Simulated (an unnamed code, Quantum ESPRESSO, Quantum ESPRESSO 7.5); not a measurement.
# Na chain with one bond drawn out by 0.6 Å: convergence of pwcond's basis

How small a basis still gives the transmission? The junction: Na chain with one bond drawn out by 0.6 Å.

Calculated with Quantum ESPRESSO 7.5; plane-wave DFT, PBE, GBRV ultrasoft pseudopotentials (cross-check by the unnamed code with PAW datasets).

### 1. The starting structure

The cell holds 12 atoms: 12 Na. Cell: a = 7.500 Å, b = 7.500 Å, c = 40.200 Å, α = 90.0°, β = 90.0°, γ = 90.0°. Regions: left lead, 6 atoms (6 Na); right lead, 6 atoms (6 Na). Vacuum lies along a and b. The structure is stacked along c, and the current runs across the ab planes.

### 2. Self-consistent run

One periodic cell holds a stretch of lead, the junction and more lead; the atoms stay as built.

The input, scf.in:

```
&control
  prefix = 'scf'
  outdir = './out'
  pseudo_dir = './pseudo'
  calculation = 'scf'
  tprnfor = .true.
/
&system
  ibrav = 0
  nat = 12
  ntyp = 1
  ecutwfc = 34
  ecutrho = 170
  occupations = 'smearing'
  smearing = 'mv'
  degauss = 0.01
/
&electrons
  conv_thr = 1e-07
  mixing_beta = 0.25
  electron_maxstep = 120
  mixing_mode = 'local-TF'
/
ATOMIC_SPECIES
  Na  22.9898  na_pbe_v1.5.uspp.F.UPF
CELL_PARAMETERS angstrom
  7.50000000000000 0.00000000000000 0.00000000000000
  0.00000000000000 7.50000000000000 0.00000000000000
  0.00000000000000 0.00000000000000 40.20000000000000
ATOMIC_POSITIONS crystal
  Na  0.500000000000 0.500000000000 0.000000000000
  Na  0.500000000000 0.500000000000 0.082089552239
  Na  0.500000000000 0.500000000000 0.164179104478
  Na  0.500000000000 0.500000000000 0.246268656716
  Na  0.500000000000 0.500000000000 0.328358208955
  Na  0.500000000000 0.500000000000 0.410447761194
  Na  0.500000000000 0.500000000000 0.507462686567
  Na  0.500000000000 0.500000000000 0.589552238806
  Na  0.500000000000 0.500000000000 0.671641791045
  Na  0.500000000000 0.500000000000 0.753731343284
  Na  0.500000000000 0.500000000000 0.835820895522
  Na  0.500000000000 0.500000000000 0.917910447761
K_POINTS automatic
  1 1 3 0 0 0
```

The run is started by

```console
$ OMP_NUM_THREADS=1 mpirun -n 4 pw.x -nk 1 -in scf.in > scf.out
```

The program printed:

```text
Program PWSCF v.7.5 starts
[citation notice left out]

     Parallel version (MPI & OpenMP), running on       4 processor cores
     Number of MPI processes:                 4
     Threads/MPI process:                     1

     MPI processes distributed on     1 nodes
[...]
Current dimensions of program PWSCF are:
     Max number of different atomic species (ntypx) = 10
     Max number of k-points (npk) =  40000
     Max angular momentum in pseudopotentials (lmaxx) =  4
     Message from routine setup:
     using ibrav=0 with symmetry is DISCOURAGED, use correct ibrav instead

     R & G space division:  proc/nbgrp/npool/nimage =       4
     Subspace diagonalization in iterative solution of the eigenvalue problem:
     a serial algorithm will be used

     Parallelization info
     --------------------
     sticks:   dense  smooth     PW     G-vecs:    dense   smooth      PW
     Min         677     544    138               142767   102166   12966
     Max         678     545    139               142796   102185   12979
     Sum        2709    2177    553               571103   408697   51893

     Using Slab Decomposition

     bravais-lattice index     =            0
     lattice parameter (alat)  =      14.1729  a.u.
     unit-cell volume          =   15259.6714 (a.u.)^3
     number of atoms/cell      =           12
     number of atomic types    =            1
     number of electrons       =       108.00
     number of Kohn-Sham states=           65
     kinetic-energy cutoff     =      34.0000  Ry
     charge density cutoff     =     170.0000  Ry
     scf convergence threshold =      1.0E-07
     mixing beta               =       0.2500
     number of iterations used =            8  local-TF  mixing
     Exchange-correlation=  SLA  PW   PBX  PBC
                           (   1   4   3   4   0   0   0)

     celldm(1)=  14.172946  celldm(2)=   0.000000  celldm(3)=   0.000000
     celldm(4)=   0.000000  celldm(5)=   0.000000  celldm(6)=   0.000000

     crystal axes: (cart. coord. in units of alat)
               a(1) = (   1.000000   0.000000   0.000000 )
               a(2) = (   0.000000   1.000000   0.000000 )
               a(3) = (   0.000000   0.000000   5.360000 )

     reciprocal axes: (cart. coord. in units 2 pi/alat)
               b(1) = (  1.000000  0.000000  0.000000 )
               b(2) = (  0.000000  1.000000  0.000000 )
               b(3) = (  0.000000  0.000000  0.186567 )

     PseudoPot. # 1 for Na read from file:
     ./pseudo/na_pbe_v1.5.uspp.F.UPF
     Pseudo is Ultrasoft, Zval =  9.0
     Generated by new atomic code, or converted to UPF format
     Using radial grid of  819 points,  5 beta functions with:
                l(1) =   0
                l(2) =   0
                l(3) =   1
                l(4) =   1
                l(5) =   2
     Q(r) pseudized with  8 coefficients,  rinner =    1.250   1.250   1.250
                                                       1.250   1.250

     atomic species   valence    mass     pseudopotential
     Na                9.00    22.98980     Na( 1.00)

      8 Sym. Ops. (no inversion) found

   Cartesian axes

     site n.     atom                  positions (alat units)
         1        Na     tau(   1) = (   0.5000000   0.5000000   0.0000000  )
         2        Na     tau(   2) = (   0.5000000   0.5000000   0.4400000  )
         3        Na     tau(   3) = (   0.5000000   0.5000000   0.8800000  )
         4        Na     tau(   4) = (   0.5000000   0.5000000   1.3200000  )
         5        Na     tau(   5) = (   0.5000000   0.5000000   1.7600000  )
         6        Na     tau(   6) = (   0.5000000   0.5000000   2.2000000  )
         7        Na     tau(   7) = (   0.5000000   0.5000000   2.7200000  )
         8        Na     tau(   8) = (   0.5000000   0.5000000   3.1600000  )
         9        Na     tau(   9) = (   0.5000000   0.5000000   3.6000000  )
        10        Na     tau(  10) = (   0.5000000   0.5000000   4.0400000  )
        11        Na     tau(  11) = (   0.5000000   0.5000000   4.4800000  )
        12        Na     tau(  12) = (   0.5000000   0.5000000   4.9200000  )

     number of k points=     2  Marzari-Vanderbilt smearing, width (Ry)=  0.0100
                       cart. coord. in units 2pi/alat
        k(    1) = (   0.0000000   0.0000000   0.0000000), wk =   0.6666667
        k(    2) = (   0.0000000   0.0000000   0.0621891), wk =   1.3333333

     Dense  grid:   571103 G-vectors     FFT dimensions: (  60,  60, 320)

     Smooth grid:   408697 G-vectors     FFT dimensions: (  54,  54, 288)

     Estimated max dynamical RAM per process >     454.08 MB

     Estimated total dynamical RAM >       1.77 GB

     Initial potential from superposition of free atoms

     starting charge     107.9245, renormalised to     108.0000

     negative rho (up, down):  1.236E-05 0.000E+00
     Starting wfcs are   60 randomized atomic wfcs +    5 random wfcs

     total cpu time spent up to now is        1.7 secs

     per-process dynamical memory:   145.5 Mb

     Self-consistent Calculation

     iteration #  1     ecut=    34.00 Ry     beta= 0.25
     Davidson diagonalization with overlap
     ethr =  1.00E-02,  avg # of iterations =  7.5

     Threshold (ethr) on eigenvalues was too large:
     Diagonalizing with lowered threshold

     Davidson diagonalization with overlap
     c_bands:  3 eigenvalues not converged
     c_bands:  2 eigenvalues not converged
     ethr =  1.20E-05,  avg # of iterations = 20.0

     total cpu time spent up to now is       12.7 secs

     total energy              =   -1143.71408347 Ry
     estimated scf accuracy    <       0.01571196 Ry

     iteration #  2     ecut=    34.00 Ry     beta= 0.25
[...]
total energy              =   -1143.71502117 Ry
     estimated scf accuracy    <       0.01088015 Ry

     iteration #  3     ecut=    34.00 Ry     beta= 0.25
[...]
total energy              =   -1143.71692517 Ry
     estimated scf accuracy    <       0.00051466 Ry

     iteration #  4     ecut=    34.00 Ry     beta= 0.25
[...]
total energy              =   -1143.71732514 Ry
     estimated scf accuracy    <       0.00036867 Ry

     iteration #  5     ecut=    34.00 Ry     beta= 0.25
[...]
total energy              =   -1143.71763201 Ry
     estimated scf accuracy    <       0.00011806 Ry

     iteration #  6     ecut=    34.00 Ry     beta= 0.25
[...]
total energy              =   -1143.71769882 Ry
     estimated scf accuracy    <       0.00001694 Ry

     iteration #  7     ecut=    34.00 Ry     beta= 0.25
[...]
total energy              =   -1143.71772204 Ry
     estimated scf accuracy    <       0.00000819 Ry

     iteration #  8     ecut=    34.00 Ry     beta= 0.25
[...]
total energy              =   -1143.71774629 Ry
     estimated scf accuracy    <       0.00000316 Ry

     iteration #  9     ecut=    34.00 Ry     beta= 0.25
[...]
total energy              =   -1143.71775919 Ry
     estimated scf accuracy    <       0.00000144 Ry

     iteration # 10     ecut=    34.00 Ry     beta= 0.25
[...]
total energy              =   -1143.71776634 Ry
     estimated scf accuracy    <       0.00000056 Ry

     iteration # 11     ecut=    34.00 Ry     beta= 0.25
[...]
total energy              =   -1143.71777165 Ry
     estimated scf accuracy    <       0.00000063 Ry

     iteration # 12     ecut=    34.00 Ry     beta= 0.25
[...]
End of self-consistent calculation

          k = 0.0000 0.0000 0.0000 ( 51069 PWs)   bands (ev):

   -55.7792 -55.7790 -55.7081 -55.7081 -55.7032 -55.7027 -55.7015 -55.7003
   -55.6992 -55.6992 -55.6779 -55.6779 -27.6969 -27.6960 -27.6960 -27.6956
   -27.6956 -27.6916 -27.6520 -27.6483 -27.6422 -27.6336 -27.6239 -27.6239
   -27.6239 -27.6239 -27.6222 -27.6201 -27.6201 -27.6191 -27.6191 -27.6172
   -27.6172 -27.6152 -27.6152 -27.6141 -27.6141 -27.6138 -27.6138 -27.6105
   -27.6015 -27.5949 -27.5937 -27.5937 -27.5937 -27.5937 -27.5886 -27.5884
    -3.1016  -3.0186  -2.9767  -2.7310  -2.6877  -2.2552  -2.2221  -1.6085
    -1.5712  -0.7889  -0.7811  -0.0871  -0.0220  -0.0220   0.0563   0.0563
     0.0906

          k = 0.0000 0.0000 0.0622 ( 51093 PWs)   bands (ev):

   -55.7792 -55.7791 -55.7081 -55.7081 -55.7032 -55.7027 -55.7015 -55.7003
   -55.6992 -55.6992 -55.6779 -55.6779 -27.6970 -27.6960 -27.6960 -27.6956
   -27.6956 -27.6916 -27.6522 -27.6484 -27.6422 -27.6336 -27.6239 -27.6239
   -27.6239 -27.6239 -27.6222 -27.6201 -27.6201 -27.6191 -27.6191 -27.6172
   -27.6172 -27.6152 -27.6152 -27.6141 -27.6141 -27.6139 -27.6139 -27.6105
   -27.6014 -27.5949 -27.5937 -27.5937 -27.5937 -27.5937 -27.5886 -27.5884
    -3.0946  -3.0492  -2.9246  -2.8227  -2.5740  -2.4138  -2.0431  -1.8239
    -1.3371  -1.0670  -0.4970  -0.2268  -0.0150  -0.0150   0.0255   0.0258
     0.1423

     the Fermi energy is    -2.2387 ev

!    total energy              =   -1143.71777698 Ry
     estimated scf accuracy    <       0.00000004 Ry
     smearing contrib. (-TS)   =       0.00031091 Ry
     internal energy E=F+TS    =   -1143.71808789 Ry

     The total energy is F=E-TS. E is the sum of the following terms:
     one-electron contribution =   -1542.67966667 Ry
     hartree contribution      =     758.82344165 Ry
     xc contribution           =    -170.84549231 Ry
     ewald contribution        =    -189.01637056 Ry

     convergence has been achieved in  12 iterations

     Forces acting on atoms (cartesian axes, Ry/au):

     atom    1 type  1   force =     0.00000000    0.00000000    0.00046373
     atom    2 type  1   force =     0.00000000    0.00000000   -0.00051940
     atom    3 type  1   force =     0.00000000    0.00000000    0.00063965
     atom    4 type  1   force =     0.00000000    0.00000000   -0.00091437
     atom    5 type  1   force =     0.00000000    0.00000000    0.00144681
     atom    6 type  1   force =     0.00000000    0.00000000    0.00603990
     atom    7 type  1   force =     0.00000000    0.00000000   -0.00603763
     atom    8 type  1   force =     0.00000000    0.00000000   -0.00144779
     atom    9 type  1   force =     0.00000000    0.00000000    0.00091264
     atom   10 type  1   force =     0.00000000    0.00000000   -0.00063986
     atom   11 type  1   force =     0.00000000    0.00000000    0.00052171
     atom   12 type  1   force =     0.00000000    0.00000000   -0.00046539

     Total force =     0.008977     Total SCF correction =     0.000668

[...]
=------------------------------------------------------------------------------=
   JOB DONE.
=------------------------------------------------------------------------------=
```

The job ended after 60 s (4 MPI ranks of Arm Neoverse V2, shared host; peak memory 1.7 GiB).

Numbers from this step:

```
free energy  : -15561.0731 eV
Fermi energy : -2.239 eV
```

The program's own clock; routines nest. Time by routine:

| routine | wall time (s) | calls |
| --- | --- | --- |
| PWSCF | 58.94 | 1 |
| electrons | 56.26 | 1 |
| c_bands | 39 | 13 |
| cegterg | 38.33 | 26 |
| h_psi | 26.06 | 156 |
| fftw | 22.45 | 10216 |
| vloc_psi | 20.12 | 156 |
| sum_band | 9.02 | 13 |
| calbec | 4.31 | 190 |
| mix_rho | 4.1 | 13 |
| newd | 3.23 | 13 |
| h_psi:calbec | 2.89 | 156 |
| add_vuspsi | 2.88 | 156 |
| s_psi | 2.87 | 156 |

The run needed 12 iterations to bring the estimated error under 1e-07 Ry; the largest force on any atom, held or free, is 0.16 eV/Å.

(Part 1 of 4 ends here.)

[Logs are printed without paths, hosts, clocks, repeated set-up lines and the standing remarks that a program may print on its own settings, such as how far it seeks lower states.]

[Hosts, paths, dates, database ids (printed as entryN), source tags and the programs' standing remarks are cut or masked in the printed files.]

[Maps of the electrostatic potential energy from the unnamed code leave out the sawtooth potential of an applied field or a dipole correction, so their vacuum need not be flat; planar profiles and work functions include it.]
